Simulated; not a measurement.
## ZrPbO3 (model cell, started as cubic perovskite with Zr in the octahedra): following an unstable mode

Aim: this structure of ZrPbO3 (model cell, started as cubic perovskite with Zr in the octahedra) is to be tested for unstable modes, and one is followed downhill.

Calculated with an electronic-structure code; DFT LDA, scalar-relativistic, plane waves, PAW; PAW set soft_1.

### 1. Set-up

The structure is cubic, space group Pm-3m (No. 221). The conventional cell has a = 4.108 Å, b = 4.108 Å, c = 4.108 Å, α = 90.00°, β = 90.00°, γ = 90.00°. Nearest to Pb lie 12 O at 2.91 Å. Zr has 6 O at 2.05 Å nearest. Nearest to O lie 2 Zr at 2.05 Å. Farther neighbours and most contacts between anions are not listed.

Coordinates:

```cif
data_structure
_symmetry_space_group_name_H-M 'Pm-3m'
_symmetry_Int_Tables_number 221
_cell_length_a 4.1084
_cell_length_b 4.1084
_cell_length_c 4.1084
_cell_angle_alpha 90.000
_cell_angle_beta 90.000
_cell_angle_gamma 90.000
_cell_volume 69.35
loop_
_atom_site_label
_atom_site_type_symbol
_atom_site_symmetry_multiplicity
_atom_site_Wyckoff_symbol
_atom_site_fract_x
_atom_site_fract_y
_atom_site_fract_z
_atom_site_occupancy
Pb1 Pb 1 a 0.00000 0.00000 0.00000 1
Zr1 Zr 1 b 0.50000 0.50000 0.50000 1
O1 O 3 c 0.50000 0.50000 0.00000 1
```

### 2. Phonons on a q mesh

The cell comes from relaxations at this level that are not shown. Stability and thermal properties need the whole zone. Linear response on a 4×4×4 q mesh gives force constants as far as a supercell of that size would, and the tensors from the zone-centre run are typed in so that the long-range dipole term is interpolated apart.

input.yaml

```yaml
crystal:
  lattice:
    - [4.108431557, 0.0, 0.0]
    - [0.0, 4.108431557, 0.0]
    - [0.0, 0.0, 4.108431557]
  atoms:
    - { symbol: Pb, position: [0.0, 0.0, 0.0] }
    - { symbol: Zr, position: [0.5, 0.5, 0.5] }
    - { symbol: O, position: [0.5, 0.5, 0.0] }
    - { symbol: O, position: [0.5, 0.0, 0.5] }
    - { symbol: O, position: [0.0, 0.5, 0.5] }
kpoints:
  mp_grid: { grid: [12, 12, 12] }
hamiltonian:
  xc: lda
  pseudopotentials: { kind: paw, paw: { folder: soft_1 }, xc_functional: pbe }
scf:
  occupations: { method: fixed }
output:
  eigenvalues: true
phonons:
  method: dfpt
  qmesh: [4, 4, 4]
  temperatures: { t_max: 1000, t_step: 50 }
  qpath:
    path:
      - [[0.0, 0.0, 0.0], [0.0, 0.5, 0.0], [0.5, 0.5, 0.0], [0.0, 0.0, 0.0], [0.5, 0.5, 0.5], [0.0, 0.5, 0.0]]
      - [[0.5, 0.5, 0.5], [0.5, 0.5, 0.0]]
    npoints: 10
  non_analytic_term:
    high_frequency_dielectric_tensor: [[6.9289, 0.0, 0.0], [0.0, 6.9289, 0.0], [0.0, 0.0, 6.9289]]
    born_effective_charges:
      - { species: Pb, tensor: [[3.9224, 0.0, 0.0], [0.0, 3.9224, 0.0], [0.0, 0.0, 3.9224]] }
      - { species: Zr, tensor: [[5.9156, 0.0, 0.0], [0.0, 5.9156, 0.0], [0.0, 0.0, 5.9156]] }
      - { species: O, tensor: [[-2.4858, 0.0, 0.0], [0.0, -2.4858, 0.0], [0.0, 0.0, -4.8664]] }
      - { species: O, tensor: [[-2.4858, 0.0, 0.0], [0.0, -4.8664, 0.0], [0.0, 0.0, -2.4858]] }
      - { species: O, tensor: [[-4.8664, 0.0, 0.0], [0.0, -2.4858, 0.0], [0.0, 0.0, -2.4858]] }
    source: "zone-centre run at this cell"
```

Command:

```bash
$ dft run input.yaml --threads 4 --pin off --max-ram 16384MiB --backend cpu --events-out ev --progress --plain --runs-dir out
```

Numbers of over 12 decimals in the logs are rounded to 6 here.

Log:

```text
Engine: dft, aarch64-unknown-linux-gnu
Pseudopotentials: kind: paw
Pseudopotential: Pb, paw, valence charge 14, recommended cutoff 420 eV (normal), soft_1/Pb.paw
Pseudopotential: Zr, paw, valence charge 12, recommended cutoff 420 eV (normal), soft_1/Zr.paw
Pseudopotential: O, paw, valence charge 6, recommended cutoff 420 eV (normal), soft_1/O.paw
Functional definition: SPW92
  exchange = slater_x
  correlation = pw_c
Crystal: 5 atoms, lattice volume = 69.347 Å³
Basis set: ecut = 420 eV, 1357 PW (Γ), exchange–correlation on 60×60×60 points (8 copies of the dense FFT grid, shifted against one another)
Bands: 27, of which v1, the nominal top of the filled ones, is band 22 counted from 1 (21 counted from 0)
Symmetry: 48 space group operations
k-points: 84 of 1728
Non-local potential: Pb, projectors of the file, l = 0: 2, l = 1: 2, l = 2: 2, l = 3: 1
Non-local potential: Zr, projectors of the file, l = 0: 3, l = 1: 2, l = 2: 2, l = 3: 1
Non-local potential: O, projectors of the file, l = 0: 2, l = 1: 2, l = 2: 1
PAW form: soft (Blöchl's): semilocal exchange-correlation on the pseudo side does not see the compensation charge
PAW frozen core: Pb, regenerated for the run's functional, and the local potential with it (the file was generated under x = pbe(κ = 0.804, μ = 0.219515), c = pbe(β = 0.066725))
PAW frozen core: Zr, regenerated for the run's functional, and the local potential with it (the file was generated under x = pbe(κ = 0.804, μ = 0.219515), c = pbe(β = 0.066725))
PAW frozen core: O, regenerated for the run's functional, and the local potential with it (the file was generated under x = pbe(κ = 0.804, μ = 0.219515), c = pbe(β = 0.066725))
PAW one-centre angular grid: Pb, 590 points (default); XC on 64 Gauss nodes
PAW one-centre angular grid: Zr, 590 points (default); XC on 64 Gauss nodes
PAW one-centre angular grid: O, 110 points (default); XC on 64 Gauss nodes
Initial density: superposition of atomic densities (chi_scale 0.1, normalization cell, long waves kept (reshape's long-wave potential 0.00 eV rms))
Initial wavefunctions: pseudopotential atomic-orbital guess
Functional: x = slater, c = lda
SCF iter   1: F=—  HF=-17353.761290 eV  |F-HF|=—  |Δ(HF+E_count)|=         —  Δρ=5.74e-2  dr2=4.06e0  ethr=3.10e-3  ⟨swp⟩=4.5  Hψ=8355  notcnv=0  defer=205
preconditioner: auto → Resta (q_TF=auto, 2.529 Å⁻¹)  ε∞=4.4  [insulator: Δε(μ)=2.468 eV  Ē_g=15.656 eV  n_scr=18 (ndim 8)  ℏωp=28.9 eV  f_vac=0.000  ε∞_Penn≈4.4]
SCF iter   2: F=—  HF=-17352.718992 eV  |F-HF|=—  |Δ(HF+E_count)|=    1.04e0  Δρ=3.27e-2  dr2=1.18e0  ethr=3.10e-3  ⟨swp⟩=3.2  Hψ=4682  notcnv=0  defer=163
SCF iter   3: F=—  HF=-17352.307646 eV  |F-HF|=—  |Δ(HF+E_count)|=   4.11e-1  Δρ=1.63e-2  dr2=2.03e-1  ethr=2.69e-3  ⟨swp⟩=2.9  Hψ=4128  notcnv=0  defer=196
SCF iter   4: F=—  HF=-17352.259142 eV  |F-HF|=—  |Δ(HF+E_count)|=   4.85e-2  Δρ=4.53e-3  dr2=8.39e-3  ethr=4.62e-4  ⟨swp⟩=2.7  Hψ=3663  notcnv=0  defer=240
SCF iter   5: F=—  HF=-17352.257696 eV  |F-HF|=—  |Δ(HF+E_count)|=   1.45e-3  Δρ=6.90e-4  dr2=4.45e-4  ethr=1.91e-5  ⟨swp⟩=2.1  Hψ=3627  notcnv=0  defer=242
SCF iter   6: F=—  HF=-17352.257645 eV  |F-HF|=—  |Δ(HF+E_count)|=   5.07e-5  Δρ=2.00e-4  dr2=2.91e-5  ethr=1.01e-6  ⟨swp⟩=2.5  Hψ=3489  notcnv=0  defer=239
SCF iter   7: F=—  HF=-17352.257642 eV  |F-HF|=—  |Δ(HF+E_count)|=   3.24e-6  Δρ=4.08e-5  dr2=1.38e-6  ethr=6.61e-8  ⟨swp⟩=2.1  Hψ=3106  notcnv=0  defer=192
SCF iter   8: F=—  HF=-17352.257641 eV  |F-HF|=—  |Δ(HF+E_count)|=   1.31e-6  Δρ=4.37e-6  dr2=1.37e-8  ethr=3.13e-9  ⟨swp⟩=2.0  Hψ=3230  notcnv=0  defer=99
SCF iter   9: F=—  HF=-17352.257641 eV  |F-HF|=—  |Δ(HF+E_count)|=   1.43e-9  Δρ=9.10e-7  dr2=5.37e-10  ethr=3.12e-11  ⟨swp⟩=2.0  Hψ=3606  notcnv=0  defer=99
SCF iter  10: F=—  HF=-17352.257641 eV  |F-HF|=—  |Δ(HF+E_count)|=  1.09e-10  Δρ=1.25e-7  dr2=1.09e-11  ethr=1.22e-12  ⟨swp⟩=1.5  Hψ=2591  notcnv=0  defer=99
SCF iter  11: F=-17352.257641 eV  HF=-17352.257641 eV  |F-HF|=0.00e0  |Δ(HF+E_count)|=  3.64e-12  Δρ=2.11e-8  dr2=2.06e-13  ethr=1.00e-12  ⟨swp⟩=11.6  Hψ=12885  notcnv=0
SCF 1 converged in 11 iterations: F = -17352.257641 eV  dr2 = 2.06e-13
  greatest PAW one-centre occupation: 0.995 electrons in one spin orbital (limit 2), on the Zr atom at site 1 (counted from 0), in its partial waves of l = 0
NSCF: frozen V_eff on 84 k-points
NSCF: frozen V_eff on 343 k-points
DFPT response loops at q = (0, 0, 0) (fractional): preconditioner auto → none (the input reference at scf.mixing.eps_inf says where Resta's filter doesn't serve); β = 0.50; Broyden in place of MSR1
NSCF: frozen V_eff on 1176 k-points
DFPT response loops at q = (0, 0, 0.25) (fractional): preconditioner auto → Resta (q_TF=auto, 2.529 Å⁻¹)  ε∞=5.0 (no band partly filled); β = 1.00, the filter's whole step (`scf.mixing.beta` (0.50) is not read by the response loops at its default; to damp them type it under 1.00, their step now; it binds the ground state too); Broyden in place of MSR1
NSCF: frozen V_eff on 686 k-points
DFPT response loops at q = (0, 0, -0.5) (fractional): mixed as the last ones told, above
NSCF: frozen V_eff on 2016 k-points
DFPT response loops at q = (0, 0.25, 0.25) (fractional): mixed as the last ones told, above
NSCF: frozen V_eff on 1176 k-points
DFPT response loops at q = (0, 0.25, -0.5) (fractional): mixed as the last ones told, above
NSCF: frozen V_eff on 686 k-points
DFPT response loops at q = (0, -0.5, -0.5) (fractional): mixed as the last ones told, above
NSCF: frozen V_eff on 3456 k-points
DFPT response loops at q = (0.25, 0.25, 0.25) (fractional): mixed as the last ones told, above
NSCF: frozen V_eff on 2016 k-points
DFPT response loops at q = (0.25, 0.25, -0.5) (fractional): mixed as the last ones told, above
NSCF: frozen V_eff on 1176 k-points
DFPT response loops at q = (0.25, -0.5, -0.5) (fractional): mixed as the last ones told, above
NSCF: frozen V_eff on 686 k-points
DFPT response loops at q = (-0.5, -0.5, -0.5) (fractional): mixed as the last ones told, above
SCF converged after 11 iterations
Free energy (F): -17352.257641 eV
Harris-Foulkes:  -17352.257641 eV  (|F-HF|=0.00e0)
Internal energy: -17352.257641 eV  (E = F + TS)
E sigma→0 (E₀):  -17352.257641 eV
Fermi energy:    9.786113 eV
--- Per-component energies (eV) ---
  E_band       = -110.516276
  E_kinetic    = 1113.215504
  E_local      = -2391.420308  (includes V_loc(G=0)·N_el)
  E_nonlocal   = 548.242943
  E_hartree    = 855.115358
  E_xc         = -572.310982
  E_vxc        = -596.719399  (∫ρ·V_xc dr)
  E_paw        = -13398.300134  (= ΣΔE_a)
  E_vpaw       = -494.068081  (= ΣTr[D̂ρ^β])
  E_aug_tail   = 0.002343  (compensation charges beyond the density's cutoff)
  E_ewald      = -3507.385905
  E_core_change = 0.583541  (= ΣΔE_core)
  E_smearing   = -0.000000  (= −TS)
  E_closure    = 0.000000  (closes the sum)
  Σ components = -17352.257641   (vs F -17352.257641, Δ=0.00e0)
--- Band table (eV; the first three rows and the last of 84) ---
  k-point 0: bands = [... 18 lower, 8.6921, 9.4279, 9.4279, 9.4279, 13.5092, 13.5092, 13.5092, 16.3548, ... 1 higher]
  k-point 1: bands = [... 18 lower, 8.6745, 9.2114, 9.4125, 9.4125, 13.5120, 13.6604, 13.6604, 15.9185, ... 1 higher]
  k-point 2: bands = [... 18 lower, 8.6271, 8.7801, 9.3865, 9.3865, 13.5198, 14.0505, 14.0505, 15.0317, ... 1 higher]
  k-point 83: bands = [... 18 lower, 6.2055, 9.7360, 9.7360, 9.7360, 15.5405, 15.5405, 15.5405, 17.2421, ... 1 higher]
--- Phonons (Γ-DFPT): 4 representative perturbations + reference (Σ response iterations 13) ---
  ASR residual: 9.928e-6 → 0.000e0 eV/Å²; symmetrization residual: 2.023e-6 eV/Å²
  ASR residual per site (eV/Å²): 3.27e-6 5.32e-6 9.93e-6 9.93e-6 9.93e-6
  Γ frequencies (cm⁻¹): -143.31 -143.31 -143.31 0.00 0.00 0.00 27.72 27.72 27.72 152.58 152.58 152.58 575.33 575.33 575.33
--- Phonons (arbitrary-q DFPT): 10 irreducible q on the 4×4×4 mesh ---
  q = [0.0000, 0.0000, 0.0000] (star 1, of the zone-centre solve; hermiticity 2.35e-7, symmetrization 6.06e-13): -143.31 -143.31 -143.31 -0.00 0.00 0.00 27.72 27.72 27.72 152.58 152.58 152.58 575.33 575.33 575.33
  q = [0.0000, 0.0000, 0.2500] (star 6, 9 solved perturbations in 4536 linear systems a pass and spin channel, the states on 588 of 1728 k-point pairs; hermiticity 1.95e-7, symmetrization 1.62e-13): -104.58 -104.58 28.37 28.37 74.76 87.41 118.29 118.29 157.30 157.30 169.66 348.49 573.40 573.40 747.36
  q = [0.0000, 0.0000, -0.5000] (star 3, 9 solved perturbations in 2646 linear systems a pass and spin channel, the states on 343 of 1728 k-point pairs; hermiticity 1.53e-7, symmetrization 1.46e-13): -58.62 -58.62 35.05 35.05 92.44 114.73 134.49 134.49 190.15 190.15 211.45 381.54 571.01 571.01 773.02
  q = [0.0000, 0.2500, 0.2500] (star 12, 9 solved perturbations in 7686 linear systems a pass and spin channel, the states on 1008 of 1728 k-point pairs; hermiticity 2.09e-7, symmetrization 2.31e-13): -133.35 -79.89 -68.11 18.02 93.59 105.66 145.86 151.67 162.51 217.83 244.61 348.06 571.08 609.63 777.92
  q = [0.0000, 0.2500, -0.5000] (star 12, 15 solved perturbations on 588 of 1728 k-point pairs; hermiticity 1.90e-7, symmetrization 8.51e-15): -134.04 -70.39 -68.25 -41.54 108.87 123.49 155.32 163.90 199.55 245.25 282.56 367.59 568.42 615.44 801.40
  q = [0.0000, -0.5000, -0.5000] (star 3, 9 solved perturbations in 2646 linear systems a pass and spin channel, the states on 343 of 1728 k-point pairs; hermiticity 1.76e-7, symmetrization 7.15e-14): -187.26 -99.48 -99.48 -17.90 116.79 139.01 139.01 207.95 207.95 314.08 314.08 353.40 565.54 629.82 827.51
  q = [0.2500, 0.2500, 0.2500] (star 8, 4 solved perturbations in 4536 linear systems a pass and spin channel, the states on 1728 of 1728 k-point pairs; hermiticity 1.46e-7, symmetrization 2.56e-13): -121.71 -115.78 -115.78 -11.88 -11.88 27.14 215.41 215.41 217.06 247.93 247.93 338.99 605.51 605.51 803.85
  q = [0.2500, 0.2500, -0.5000] (star 12, 9 solved perturbations in 7686 linear systems a pass and spin channel, the states on 1008 of 1728 k-point pairs; hermiticity 2.00e-7, symmetrization 1.27e-13): -143.18 -119.58 -93.44 -55.81 -51.80 40.70 214.85 228.20 258.41 264.61 282.14 350.09 601.43 615.99 823.73
  q = [0.2500, -0.5000, -0.5000] (star 6, 9 solved perturbations in 4536 linear systems a pass and spin channel, the states on 588 of 1728 k-point pairs; hermiticity 1.38e-7, symmetrization 2.99e-13): -190.06 -135.10 -135.10 -40.69 -40.69 -33.80 227.16 263.89 263.89 310.58 310.58 327.97 603.12 624.74 843.51
  q = [-0.5000, -0.5000, -0.5000] (star 1, 4 solved perturbations in 931 linear systems a pass and spin channel, the states on 343 of 1728 k-point pairs; hermiticity 2.07e-8, symmetrization 2.65e-13): -192.97 -192.97 -192.97 -55.14 -55.14 -55.14 296.16 296.16 296.16 302.67 302.67 302.67 619.61 619.61 857.66
  sum rule: each row above includes the acoustic sum rule's correction from the zone centre's row sums; it moved no ω² by more than (0.41 cm⁻¹)²
  mesh force constants: q→R imaginary residual 1.43e-18; ASR residual 9.928e-6 → 0.000e0 eV/Å²; symmetrization residual 2.487e-14 eV/Å²
  interpolated dispersion: 63 rows × 15 modes
  density of states and harmonic sums: on the 16×16×16 q-mesh, interpolated from the force constants of a 4×4×4 supercell (with the dipole–dipole term of supplied tensors)
  largest difference from the sums on the solved wave vectors: F 4.42e-2 eV, S 6.28e-5 and C_V 1.88e-5 eV/K
  zero-point energy: 0.220577 eV/cell   skipped modes (ω ≤ 0): 642, of them read as no rigid motion or as one in doubt: 639 (3.878e0 modes/cell left out, lowest -192.97 cm⁻¹)   left out of the sums: 2.59e-1 of the cell's modes: C_V's classical limit lies that fraction below 3 k_B per atom; for a crystal, a wire or a layer, F and S can be off by more, and a phonons.interpolated_qmesh denser along its periods is the remedy for the sampling
```

Elapsed: 40 min, on 4 threads of Arm Neoverse V1, shared host; peak memory 6.9 GiB.

The column dr2 measures how far the density is from self-consistency, as an energy; F and HF (Harris–Foulkes) agree once it is small.

This step gave:

```yaml
gap_on_the_k_mesh: 2.365 eV
volume_per_atom: 13.87 Å³
sum_rule_residual_before_enforcement: 9.93e-6 eV/Å²
lowest_frequency_on_the_path: -193.0 cm⁻¹
point_group: m-3m
highest_frequency_on_the_path_or_at_a_solved_wavevector: 857.7 cm⁻¹
highest_optical_mode_at_the_zone_centre_no_lo_to_term: 575.3 cm⁻¹
lowest_optical_zone_centre_mode: -143.3 cm⁻¹
lowest_mode_on_the_q_mesh_acoustic_modes_at_gamma_apart: -193.0 cm⁻¹
```

Frequencies (cm⁻¹) solved at each irreducible wavevector; negative means imaginary. Frequencies by wavevector, by row:

| q in reciprocal lattice units | star | mode 1 | mode 2 | mode 3 | mode 4 | mode 13 | mode 14 | mode 15 |
| --- | --- | --- | --- | --- | --- | --- | --- | --- |
| 0 0 0 | 1 | -143.3 | -143.3 | -143.3 | 0 | 575.3 | 575.3 | 575.3 |
| 0 0 0.25 | 6 | -104.6 | -104.6 | 28.4 | 28.4 | 573.4 | 573.4 | 747.4 |
| 0 0 -0.5 | 3 | -58.6 | -58.6 | 35 | 35 | 571 | 571 | 773 |
| 0 0.25 0.25 | 12 | -133.3 | -79.9 | -68.1 | 18 | 571.1 | 609.6 | 777.9 |
| 0 0.25 -0.5 | 12 | -134 | -70.4 | -68.2 | -41.5 | 568.4 | 615.4 | 801.4 |
| 0 -0.5 -0.5 | 3 | -187.3 | -99.5 | -99.5 | -17.9 | 565.5 | 629.8 | 827.5 |
| 0.25 0.25 0.25 | 8 | -121.7 | -115.8 | -115.8 | -11.9 | 605.5 | 605.5 | 803.9 |
| 0.25 0.25 -0.5 | 12 | -143.2 | -119.6 | -93.4 | -55.8 | 601.4 | 616 | 823.7 |
| 0.25 -0.5 -0.5 | 6 | -190.1 | -135.1 | -135.1 | -40.7 | 603.1 | 624.7 | 843.5 |
| -0.5 -0.5 -0.5 | 1 | -193 | -193 | -193 | -55.1 | 619.6 | 619.6 | 857.7 |

Interpolated from a 4×4×4 q mesh, with the LO-TO term (at Γ the limit along the path; where Γ stands inside the path, tables give the limit on arrival). The phonon branches at the labelled points (cm⁻¹):

| point | branch 1 | branch 2 | branch 3 | branch 4 | branch 12 | branch 13 | branch 14 | branch 15 |
| --- | --- | --- | --- | --- | --- | --- | --- | --- |
| Γ | -143 | -143 | 0 | 0 | 320 | 575 | 575 | 708 |
| halfway | -105 | -105 | 28 | 28 | 348 | 573 | 573 | 747 |
| X | -59 | -59 | 35 | 35 | 382 | 571 | 571 | 773 |
| halfway | -134 | -70 | -68 | -42 | 368 | 568 | 615 | 801 |
| M | -187 | -100 | -100 | -18 | 353 | 566 | 630 | 828 |
| halfway | -133 | -80 | -68 | 18 | 348 | 571 | 610 | 778 |
| Γ | -143 | -143 | 0 | 0 | 320 | 575 | 575 | 708 |
| halfway | -122 | -116 | -116 | -12 | 339 | 606 | 606 | 804 |
| R | -193 | -193 | -193 | -55 | 303 | 620 | 620 | 858 |
| halfway | -143 | -120 | -93 | -56 | 350 | 601 | 616 | 824 |
| X | -59 | -59 | 35 | 35 | 382 | 571 | 571 | 773 |
| jump to R | -193 | -193 | -193 | -55 | 303 | 620 | 620 | 858 |
| halfway | -190 | -135 | -135 | -41 | 328 | 603 | 625 | 844 |
| M | -187 | -100 | -100 | -18 | 353 | 566 | 630 | 828 |

Symmetry leaves 10 wavevectors to solve. The lowest mode among them, the acoustic zeros apart, lies at q = (-0.5, -0.5, -0.5) and is imaginary, 193.0i cm⁻¹, so the energy falls along it.

### 3. The mode frozen in, largest atomic shift 0 Å

The mode followed lies at q = (-0.5, -0.5, -0.5) with frequency 193.0i cm⁻¹ and is 3-fold degenerate, the softest among the wavevectors solved. At small amplitude the distorted cell has space group no. 167 by a symmetry search on the positions. The undistorted cell that holds it gives the zero of energy on the same k mesh.

System of this step: ZrPbO3 (model cell, started as cubic perovskite with Zr in the octahedra). Symmetry: Pm-3m, No. 221, cubic system. The conventional cell has a = 4.108 Å, b = 4.108 Å, c = 4.108 Å, α = 90.00°, β = 90.00°, γ = 90.00°. Nearest to Pb lie 12 O at 2.91 Å. Zr has 6 O at 2.05 Å nearest. Nearest to O lie 2 Zr at 2.05 Å. Farther neighbours and most contacts between anions are not listed.

input.yaml

```yaml
crystal:
  lattice:
    - [4.108431557, 4.108431557, 0.0]
    - [4.108431557, 0.0, 4.108431557]
    - [4.108431557, 0.0, -4.108431557]
  atoms:
    - { symbol: Pb, position: [0.0, 0.0, 0.0] }
    - { symbol: Pb, position: [0.0, 0.5, 0.5] }
    - { symbol: Zr, position: [0.5, 0.25, 0.75] }
    - { symbol: Zr, position: [0.5, 0.75, 0.25] }
    - { symbol: O, position: [0.5, 0.0, 0.0] }
    - { symbol: O, position: [0.5, 0.5, 0.5] }
    - { symbol: O, position: [0.0, 0.5, 0.0] }
    - { symbol: O, position: [0.0, 0.0, 0.5] }
    - { symbol: O, position: [0.5, 0.0, 0.5] }
    - { symbol: O, position: [0.5, 0.5, 0.0] }
kpoints:
  mp_grid: { grid: [8, 8, 8] }
hamiltonian:
  xc: lda
  pseudopotentials: { kind: paw, paw: { folder: soft_1 }, xc_functional: pbe }
scf:
  occupations: { method: gaussian, width: 0.02 }
output:
  forces: true
  stress: true
  eigenvalues: true
```

Log:

```text
[...]
Crystal: 10 atoms, lattice volume = 138.694 Å³
Basis set: ecut = 420 eV, 2733 PW (Γ)
Bands: 54, of which v1, the nominal top of the filled ones, is band 44 counted from 1 (43 counted from 0)
Symmetry: 96 space group operations
[...]
k-points: 29 of 512
[...]
k-point 0: bands = [... 40 lower, 9.4278, 9.7359, 9.7359, 9.7359, 13.5091, 13.5091, 13.5091, 15.5405, ... 4 higher]
  k-point 1: bands = [... 40 lower, 9.3220, 9.6740, 9.6740, 9.6915, 13.6524, 13.6921, 13.6921, 15.0774, ... 4 higher]
  k-point 2: bands = [... 40 lower, 9.0587, 9.4956, 9.4956, 9.5671, 13.8944, 14.0993, 14.1662, 14.1662, ... 4 higher]
  k-point 28: bands = [... 40 lower, 9.1728, 9.1728, 9.3538, 9.3538, 13.2826, 13.2826, 14.6046, 14.6046, ... 4 higher]
[key lines of the parts left out:]
SCF converged after 7 iterations
Free energy (F): -34704.515210 eV
Fermi energy:    10.968769 eV
P = ⅓ Tr σ = -0.0028 GPa (-0.028 kbar)
```

The job ended after 3.5 s (4 threads; peak memory 0.55 GiB).

Numbers from this step:

```yaml
pressure: -0.002793 GPa
energy_from_the_undistorted_cell: 0 meV/atom
```

At this level the gap is 2.37 eV on the k-mesh of the self-consistent run, which can miss the band edges.

(Continued in part 2 of 3.)

[Logs are printed without paths, hosts, clocks, repeated set-up lines and the standing remarks that a program may print on its own settings, such as how far it seeks lower states.]

[Hosts, paths, dates, database ids (printed as entryN), source tags and the programs' standing remarks are cut or masked in the printed files.]
